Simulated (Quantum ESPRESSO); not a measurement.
# λ and ρ(T) of Ca (Fm-3m) from pw.x, ph.x and EPW, part 2 of 5

Aim: the electron–phonon coupling and the phonon-limited resistivity of Ca (Fm-3m), by Wannier interpolation to fine meshes.

Quantum ESPRESSO 7.5; DFT LDA, scalar-relativistic, plane waves, PseudoDojo 0.4.1 norm-conserving pseudopotentials.

So far. Step 2 (Relaxation): The volume ends at 38.01 Å³ an atom, -12.9 % from the start. Step 3 (Ground state): The Fermi level lies at 5.588 eV and the pressure is -0.008 GPa.

## 4. Phonons on the coarse mesh

ph.x gives the dynamical matrices and the changes of the potential on a coarse q mesh, which EPW interpolates.

File ph.in:

```
phonons
 &inputph
    prefix='x',
    outdir='./tmp',
    tr2_ph=1.0d-14,
    fildyn='x.dyn',
    fildvscf='dvscf',
    ldisp=.true.,
    nq1=4,
    nq2=4,
    nq3=4,
    alpha_mix(1)=0.5,
    amass(1)=40.078,
 /
```

On the command line:

```console
> OMP_NUM_THREADS=1 mpirun -n 8 ph.x -nk 8 -in ph.in > ph.out
```

Log:

```text
[banner, memory and clock lines left out]
Program PHONON v.7.5

     ./tmp/x.save/

     IMPORTANT: XC functional enforced from input :
     Exchange-correlation= PW
                           (   1   4   0   0   0   0   0)
     Any further DFT definition will be discarded
     Please, verify this is what you really want

     G-vector sticks info

     Reading collected, re-writing distributed wavefunctions in ./tmp/

     Dynamical matrices for ( 4, 4, 4)  uniform grid of q-points
     (   8 q-points):
       N         xq(1)         xq(2)         xq(3)
       1   0.000000000   0.000000000   0.000000000
       2   0.176776695   0.176776695  -0.176776695
       3  -0.353553391  -0.353553391   0.353553391
       4   0.353553391   0.000000000   0.000000000
       5  -0.176776695  -0.530330086   0.530330086
       6   0.000000000  -0.353553391   0.353553391
       7  -0.707106781   0.000000000   0.000000000
       8  -0.707106781   0.353553391   0.000000000

     Number and degeneracy of irreps per q-point
       N         xq(1)         xq(2)         xq(3)   N irreps
       1   0.000000000   0.000000000   0.000000000       1
        3
       2   0.176776695   0.176776695  -0.176776695       2
        1   2
       3  -0.353553391  -0.353553391   0.353553391       2
        1   2
       4   0.353553391   0.000000000   0.000000000       2
        1   2
       5  -0.176776695  -0.530330086   0.530330086       3
     No degeneracy
       6   0.000000000  -0.353553391   0.353553391       3
     No degeneracy
       7  -0.707106781   0.000000000   0.000000000       2
        1   2
       8  -0.707106781   0.353553391   0.000000000       2
        1   2

     Saving dvscf to file. Distribute only q points, not irreducible representations.

     Calculation of q =    0.0000000   0.0000000   0.0000000

     phonons

     bravais-lattice index     =            0
     lattice parameter (alat)  =       7.1317  a.u.
     unit-cell volume          =     256.4850 (a.u.)^3
     number of atoms/cell      =            1
     number of atomic types    =            1
     kinetic-energy cut-off    =      72.0000  Ry
     charge density cut-off    =     288.0000  Ry
     convergence threshold     =      1.0E-14
     beta                      =       0.5000
     number of iterations used =            4
     Exchange-correlation= PW
                           (   1   4   0   0   0   0   0)

     celldm(1)=    7.13169  celldm(2)=    0.00000  celldm(3)=    0.00000
     celldm(4)=    0.00000  celldm(5)=    0.00000  celldm(6)=    0.00000

     crystal axes: (cart. coord. in units of alat)
               a(1) = (  0.0000  0.7071  0.7071 )
               a(2) = (  0.7071  0.0000  0.7071 )
               a(3) = (  0.7071  0.7071  0.0000 )

     reciprocal axes: (cart. coord. in units 2 pi/alat)
               b(1) = ( -0.7071  0.7071  0.7071 )
               b(2) = (  0.7071 -0.7071  0.7071 )
               b(3) = (  0.7071  0.7071 -0.7071 )

     Atoms inside the unit cell:

     Cartesian axes

     site n.  atom      mass           positions (alat units)
        1  Ca     40.0780   tau(    1) = (    0.00000    0.00000    0.00000  )

     Computing dynamical matrix for
                    q = (   0.0000000   0.0000000   0.0000000 )

     49 Sym.Ops. (with q -> -q+G )

     G cutoff =  371.0371  (  21187 G-vectors)     FFT grid: ( 40, 40, 40)

     number of k points=    72  Marzari-Vanderbilt smearing, width (Ry)=  0.0200

     PseudoPot. # 1 for Ca read from file:
     ./pseudo/Ca.upf
     Pseudo is Norm-conserving + core correction, Zval = 10.0
     Using radial grid of 1724 points,  6 beta functions with:
                l(1) =   0
                l(2) =   0
                l(3) =   1
                l(4) =   1
                l(5) =   2
                l(6) =   2

     Mode symmetry, O_h (m-3m)  point group:

     Atomic displacements:
     There are    1 irreducible representations

     Representation     1      3 modes -  To be done

     Alpha used in Ewald sum =   2.8000

     Representation #   1 modes #   1   2   3

     Self-consistent Calculation

     Pert. #  1: Fermi energy shift (Ry) =    -1.2408E-24    -7.8366E-38
     Pert. #  2: Fermi energy shift (Ry) =     6.8932E-26    -3.1347E-38
     Pert. #  3: Fermi energy shift (Ry) =     5.5145E-25    -1.2539E-37

      thresh= 1.000E-02 alpha_mix =  0.500 |ddv_scf|^2 =  1.219E-06

     Pert. #  1: Fermi energy shift (Ry) =     8.0995E-25     3.4285E-39
     Pert. #  2: Fermi energy shift (Ry) =     2.0680E-25    -1.1020E-38
     Pert. #  3: Fermi energy shift (Ry) =    -3.4466E-25    -4.8979E-39

      thresh= 1.104E-04 alpha_mix =  0.500 |ddv_scf|^2 =  6.200E-09

     Pert. #  1: Fermi energy shift (Ry) =    -8.6165E-26    -7.0407E-40
     Pert. #  2: Fermi energy shift (Ry) =    -1.0340E-25    -5.0510E-40
     Pert. #  3: Fermi energy shift (Ry) =     3.7912E-25     1.8367E-40

      thresh= 7.874E-06 alpha_mix =  0.500 |ddv_scf|^2 =  1.589E-09

     Pert. #  1: Fermi energy shift (Ry) =     5.1699E-26     9.1835E-41
     Pert. #  2: Fermi energy shift (Ry) =    -3.1019E-25    -1.4445E-40
     Pert. #  3: Fermi energy shift (Ry) =     3.4466E-26    -9.9488E-41

      thresh= 3.986E-06 alpha_mix =  0.500 |ddv_scf|^2 =  7.503E-12

     Pert. #  1: Fermi energy shift (Ry) =     8.6165E-25     0.0000E+00
     Pert. #  2: Fermi energy shift (Ry) =    -2.4126E-25    -2.6606E-42
     Pert. #  3: Fermi energy shift (Ry) =    -6.8932E-26    -7.1746E-43

      thresh= 2.739E-07 alpha_mix =  0.500 |ddv_scf|^2 =  1.439E-14

     Pert. #  1: Fermi energy shift (Ry) =    -5.6869E-25     3.3482E-42
     Pert. #  2: Fermi energy shift (Ry) =    -6.8932E-26    -7.6530E-42
     Pert. #  3: Fermi energy shift (Ry) =    -6.8932E-26    -2.3915E-42

      thresh= 1.200E-08 alpha_mix =  0.500 |ddv_scf|^2 =  1.959E-15

     End of self-consistent calculation

     Convergence has been achieved

     Number of q in the star =    1
     List of q in the star:
          1   0.000000000   0.000000000   0.000000000

     Diagonalizing the dynamical matrix

     q = (    0.000000000   0.000000000   0.000000000 )

 **************************************************************************
     freq (    1) =      -0.194688 [THz] =      -6.494084 [cm-1]
     freq (    2) =      -0.194688 [THz] =      -6.494084 [cm-1]
     freq (    3) =      -0.194688 [THz] =      -6.494084 [cm-1]
 **************************************************************************

     Mode symmetry, O_h (m-3m)  point group:

     freq (   1-   3) =         -6.5  [cm-1]   --> T_1u G_15  G_4- I

     Calculation of q =    0.1767767   0.1767767  -0.1767767

     G-vector sticks info

     Title:
[...]
thresh= 2.710E-07 alpha_mix =  0.500 |ddv_scf|^2 =  4.987E-13

      thresh= 7.062E-08 alpha_mix =  0.500 |ddv_scf|^2 =  1.830E-16

     End of self-consistent calculation

     Convergence has been achieved

     Representation #   2 modes #   2   3

     Self-consistent Calculation

      thresh= 1.000E-02 alpha_mix =  0.500 |ddv_scf|^2 =  4.685E-06

      thresh= 2.164E-04 alpha_mix =  0.500 |ddv_scf|^2 =  2.801E-08

      thresh= 1.674E-05 alpha_mix =  0.500 |ddv_scf|^2 =  2.691E-09

[...]
End of self-consistent calculation

     Convergence has been achieved

     Number of q in the star =    3
     List of q in the star:
          1  -0.707106781   0.000000000   0.000000000
          2   0.000000000   0.000000000  -0.707106781
          3   0.000000000  -0.707106781   0.000000000

     Diagonalizing the dynamical matrix

     q = (   -0.707106781   0.000000000   0.000000000 )

 **************************************************************************
     freq (    1) =       4.026617 [THz] =     134.313479 [cm-1]
     freq (    2) =       4.026617 [THz] =     134.313479 [cm-1]
     freq (    3) =       5.372144 [THz] =     179.195424 [cm-1]
 **************************************************************************

     Mode symmetry, D_4h(4/mmm) point group:

     freq (   1-   2) =        134.3  [cm-1]   --> E_u  X_5' M_5'
     freq (   3-   3) =        179.2  [cm-1]   --> A_2u X_4' M_4'

     Calculation of q =   -0.7071068   0.3535534   0.0000000

     G-vector sticks info

     Title:
     phonons

     bravais-lattice index     =            0
     lattice parameter (alat)  =       7.1317  a.u.
     unit-cell volume          =     256.4850 (a.u.)^3
     number of atoms/cell      =            1
     number of atomic types    =            1
     number of electrons       =        10.00
     number of Kohn-Sham states=            9
     kinetic-energy cutoff     =      72.0000  Ry
     charge density cutoff     =     288.0000  Ry
     Exchange-correlation= PW
                           (   1   4   0   0   0   0   0)

     celldm(1)=   7.131687  celldm(2)=   0.000000  celldm(3)=   0.000000
     celldm(4)=   0.000000  celldm(5)=   0.000000  celldm(6)=   0.000000

     crystal axes: (cart. coord. in units of alat)
               a(1) = (   0.000000   0.707107   0.707107 )
               a(2) = (   0.707107   0.000000   0.707107 )
               a(3) = (   0.707107   0.707107   0.000000 )

     reciprocal axes: (cart. coord. in units 2 pi/alat)
               b(1) = ( -0.707107  0.707107  0.707107 )
               b(2) = (  0.707107 -0.707107  0.707107 )
               b(3) = (  0.707107  0.707107 -0.707107 )

     PseudoPot. # 1 for Ca read from file:
     ./pseudo/Ca.upf
     Pseudo is Norm-conserving + core correction, Zval = 10.0
     Using radial grid of 1724 points,  6 beta functions with:
[...]
l(5) =   2
                l(6) =   2

     atomic species   valence    mass     pseudopotential
     Ca               10.00    40.07800     Ca( 1.00)

     48 Sym. Ops., with inversion, found

   Cartesian axes

     site n.     atom                  positions (alat units)
         1        Ca     tau(   1) = (   0.0000000   0.0000000   0.0000000  )

     number of k points=   524  Marzari-Vanderbilt smearing, width (Ry)=  0.0200

     Number of k-points >= 100: set verbosity='high' to print them.

     Dense  grid:    21187 G-vectors     FFT dimensions: (  40,  40,  40)

     The potential is recalculated from file :
     ./tmp/_ph0/x.q_8/x.save/charge-density

     Starting wfcs are    5 atomic +    4 random wfcs

     Band Structure Calculation
     Davidson diagonalization with overlap

     ethr =  1.00E-10,  avg # of iterations = 32.6

     End of band structure calculation

     Number of k-points >= 100: set verbosity='high' to print the bands.

     the Fermi energy is     5.5885 ev

     Writing config to output data dir ./tmp/_ph0/x.q_8/x.save/ :
     XML data file

     phonons

     bravais-lattice index     =            0
     lattice parameter (alat)  =       7.1317  a.u.
     unit-cell volume          =     256.4850 (a.u.)^3
     number of atoms/cell      =            1
     number of atomic types    =            1
     kinetic-energy cut-off    =      72.0000  Ry
     charge density cut-off    =     288.0000  Ry
     convergence threshold     =      1.0E-14
     beta                      =       0.5000
     number of iterations used =            4
     Exchange-correlation= PW
                           (   1   4   0   0   0   0   0)

     celldm(1)=    7.13169  celldm(2)=    0.00000  celldm(3)=    0.00000
     celldm(4)=    0.00000  celldm(5)=    0.00000  celldm(6)=    0.00000

     crystal axes: (cart. coord. in units of alat)
               a(1) = (  0.0000  0.7071  0.7071 )
               a(2) = (  0.7071  0.0000  0.7071 )
               a(3) = (  0.7071  0.7071  0.0000 )

     reciprocal axes: (cart. coord. in units 2 pi/alat)
               b(1) = ( -0.7071  0.7071  0.7071 )
               b(2) = (  0.7071 -0.7071  0.7071 )
               b(3) = (  0.7071  0.7071 -0.7071 )

     Atoms inside the unit cell:

     Cartesian axes

     site n.  atom      mass           positions (alat units)
        1  Ca     40.0780   tau(    1) = (    0.00000    0.00000    0.00000  )

     Computing dynamical matrix for
                    q = (  -0.7071068   0.3535534   0.0000000 )

      8 Sym.Ops. (no q -> -q+G )

     G cutoff =  371.0371  (  21187 G-vectors)     FFT grid: ( 40, 40, 40)

     number of k points=   524  Marzari-Vanderbilt smearing, width (Ry)=  0.0200

     PseudoPot. # 1 for Ca read from file:
     ./pseudo/Ca.upf
     Pseudo is Norm-conserving + core correction, Zval = 10.0
     Using radial grid of 1724 points,  6 beta functions with:
                l(1) =   0
                l(2) =   0
                l(3) =   1
                l(4) =   1
                l(5) =   2
                l(6) =   2

     Mode symmetry, D_2d (-42m) point group:

     Atomic displacements:
     There are    2 irreducible representations

     Representation     1      1 modes -  To be done

     Representation     2      2 modes -  To be done

     Alpha used in Ewald sum =   2.8000

     Representation #   1 mode #   1

     Self-consistent Calculation

[...]
thresh= 2.722E-08 alpha_mix =  0.500 |ddv_scf|^2 =  6.382E-15

     End of self-consistent calculation

     Convergence has been achieved

     Representation #   2 modes #   2   3

     Self-consistent Calculation

      thresh= 1.000E-02 alpha_mix =  0.500 |ddv_scf|^2 =  1.406E-05

      thresh= 3.750E-04 alpha_mix =  0.500 |ddv_scf|^2 =  2.465E-06

      thresh= 1.570E-04 alpha_mix =  0.500 |ddv_scf|^2 =  6.235E-09

      thresh= 7.896E-06 alpha_mix =  0.500 |ddv_scf|^2 =  4.397E-10

      thresh= 2.097E-06 alpha_mix =  0.500 |ddv_scf|^2 =  3.222E-12

      thresh= 1.795E-07 alpha_mix =  0.500 |ddv_scf|^2 =  1.911E-13

      thresh= 4.372E-08 alpha_mix =  0.500 |ddv_scf|^2 =  2.162E-15

     End of self-consistent calculation

     Convergence has been achieved

     Number of q in the star =    6
     List of q in the star:
          1  -0.707106781   0.353553391  -0.000000000
          2   0.707106781   0.000000000   0.353553391
          3   0.707106781   0.000000000  -0.353553391
          4   0.707106781  -0.353553391   0.000000000
          5   0.353553391   0.000000000  -0.707106781
          6  -0.353553391  -0.000000000   0.707106781

     Diagonalizing the dynamical matrix

     q = (   -0.707106781   0.353553391   0.000000000 )

 **************************************************************************
     freq (    1) =       3.398711 [THz] =     113.368800 [cm-1]
     freq (    2) =       4.753489 [THz] =     158.559340 [cm-1]
     freq (    3) =       4.753489 [THz] =     158.559340 [cm-1]
 **************************************************************************

     Mode symmetry, D_2d (-42m) point group:

     freq (   1-   1) =        113.4  [cm-1]   --> B_2  X_3  W_2
     freq (   2-   3) =        158.6  [cm-1]   --> E    X_5  W_3
```

Wall time 29 min (8 MPI ranks of Arm Neoverse N1, shared host).

This step gave:

```yaml
lowest_frequency_off_the_zone_centre: 53.12 cm⁻¹
largest_magnitude_of_the_acoustic_modes_at_the_zone_centre_before_the_sum_rule: 6.494 cm⁻¹
```

Frequencies at the irreducible wavevectors:

```
  q1    q2     q3  star  mode 1 (cm⁻¹)  mode 2 (cm⁻¹)  mode 3 (cm⁻¹)
   0     0      0     1           -6.5           -6.5           -6.5
   0     0   0.25     8           53.1           53.1          121.3
   0     0   -0.5     4           80.3           80.3          164.7
   0  0.25   0.25     6           94.2           94.2          117.1
   0  0.25   -0.5    24          109.7          123.2          163.1
   0  0.25  -0.25    12           75.9          129.8          143.8
   0  -0.5   -0.5     3          134.3          134.3          179.2
0.25  -0.5  -0.25     6          113.4          158.6          158.6
```

The lowest mode off the zone centre lies at 53.1 cm⁻¹ and the highest of all solved modes at 179 cm⁻¹, so the solved wavevectors are stable. The acoustic modes at the centre lie within 6.5 cm⁻¹ of zero before the sum rule is imposed.

## 5. Bands for the check

Bands on a path serve later as the test of the Wannier interpolation; inside the frozen window, points that lie on the coarse mesh match by construction, and those between them test it.

File bands.in:

```
 &control
    calculation='bands',
    prefix='x',
    outdir='./tmp',
    pseudo_dir='./pseudo',
    verbosity='high',
 /
 &system
    ibrav=0,
    nat=1,
    ntyp=1,
    ecutwfc=72.0,
    occupations='smearing',
    smearing='mv',
    degauss=0.02,
    nbnd=28,
 /
 &electrons
    conv_thr=1.0d-10,
 /
ATOMIC_SPECIES
 Ca     40.0780  Ca.upf
CELL_PARAMETERS angstrom
     0.000000000    2.668569000    2.668569000
     2.668569000    0.000000000    2.668569000
     2.668569000    2.668569000    0.000000000
ATOMIC_POSITIONS crystal
 Ca     0.000000000   0.000000000   0.000000000
K_POINTS crystal
33
 0.37500000 0.37500000 0.75000000 0.03030303
 0.34090909 0.34090909 0.68181818 0.03030303
 0.30681818 0.30681818 0.61363636 0.03030303
 0.27272727 0.27272727 0.54545455 0.03030303
[the list of k-points goes on]
```

On the command line:

```console
> OMP_NUM_THREADS=1 mpirun -n 8 pw.x -nk 8 -in bands.in > bands.out
```

Log:

```text
[banner, memory and clock lines left out]
[...]
number of Kohn-Sham states=           28
     number of k points=    33  Marzari-Vanderbilt smearing, width (Ry)=  0.0200
```

Elapsed: 10 s, on 8 MPI ranks; 81 s of CPU time.

## 6. States on the coarse mesh

Wannier functions need the states on a full uniform k mesh, and the couplings need it to be a multiple of the q mesh.

File nscf.in:

```
 &control
    calculation='nscf',
    prefix='x',
    outdir='./tmp',
    pseudo_dir='./pseudo',
    verbosity='high',
 /
 &system
    ibrav=0,
    nat=1,
    ntyp=1,
    ecutwfc=72.0,
    occupations='smearing',
    smearing='mv',
    degauss=0.02,
    nbnd=28,
 /
 &electrons
    conv_thr=1.0d-11,
 /
ATOMIC_SPECIES
 Ca     40.0780  Ca.upf
CELL_PARAMETERS angstrom
     0.000000000    2.668569000    2.668569000
     2.668569000    0.000000000    2.668569000
     2.668569000    2.668569000    0.000000000
ATOMIC_POSITIONS crystal
 Ca     0.000000000   0.000000000   0.000000000
K_POINTS crystal
512
 0.00000000 0.00000000 0.00000000 0.00195312
 0.00000000 0.00000000 0.12500000 0.00195312
 0.00000000 0.00000000 0.25000000 0.00195312
 0.00000000 0.00000000 0.37500000 0.00195312
[the list of k-points goes on]
```

On the command line:

```console
> OMP_NUM_THREADS=1 mpirun -n 8 pw.x -nk 8 -in nscf.in > nscf.out
```

Log:

```text
[banner, memory and clock lines left out]
[...]
number of Kohn-Sham states=           28
     the Fermi energy is     5.5529 ev
```

Elapsed: 2.3 min, on 8 MPI ranks.

Numbers from this step:

| Item | Value |
| --- | --- |
| Fermi energy | 5.553 eV |

[end of part 2 of 5]

[The logs of pw.x and epw.x are selected lines.]

[Logs are printed without paths, hosts, clocks, repeated set-up lines and the standing remarks that a program may print on its own settings, such as how far it seeks lower states.]

[Hosts, paths, dates, database ids (printed as entryN), source tags and the programs' standing remarks are cut or masked in the printed files.]
